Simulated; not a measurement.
Records of electronic-structure calculations.

A hypothetical structure for MgHF. Symmetry: P4/nmm, No. 129, tetragonal system. The conventional cell has a = 3.311 Å, b = 3.311 Å, c = 5.042 Å, α = 90.00°, β = 90.00°, γ = 90.00°. Nearest to Mg lie 5 F at 1.98 to 2.48 Å and 4 H at 2.00 Å. Nearest to F lie 5 Mg at 1.98 to 2.48 Å. Nearest to H lie 4 Mg at 2.00 Å. Farther neighbours and most contacts between anions are not listed. The calculation used DFT, PBE, plane-wave PAW, files of the set soft_1, scalar-relativistic, no spin, cell and ions relaxed at zero pressure; PAW set soft_1 (and 1 further level or step), with cutoff 420 eV, 8×8×5 k-mesh, Fermi-Dirac occupations, smearing width 0.05 eV, PAW set soft 1 in one of its runs. The space group, relaxed is P4/nmm. The conventional cell is a = 3.311, b = 3.311, c = 5.042 Å; α = 90.0°, β = 90.0°, γ = 90.0° and the volume per atom is 9.21 Å³ (guess 9.14). It took 2 runs, 18 s in all on 4 threads of Intel Xeon at 2.80GHz (Skylake/Cascade Lake), shared host (the runs of this entry). MgHF relaxes to P4/nmm with a = 3.311, b = 3.311 and c = 5.042 Å. The guessed volume was near the relaxed one.

```xyz
6
Lattice="3.3113 0.0000 0.0000 0.0000 3.3113 0.0000 0.0000 0.0000 5.0419" Properties=species:S:1:pos:R:3 pbc="T T T"
Mg    1.6557    0.0000    3.9204
Mg    0.0000    1.6557    1.1214
F     1.6557    0.0000    1.9423
F     0.0000    1.6557    3.0996
H     1.6557    1.6557    0.0000
H     0.0000    0.0000    0.0000
```

[Logs are printed without paths, hosts, clocks, repeated set-up lines and the standing remarks that a program may print on its own settings, such as how far it seeks lower states.]

[Hosts, paths, dates, database ids (printed as entryN), source tags and the programs' standing remarks are cut or masked in the printed files.]
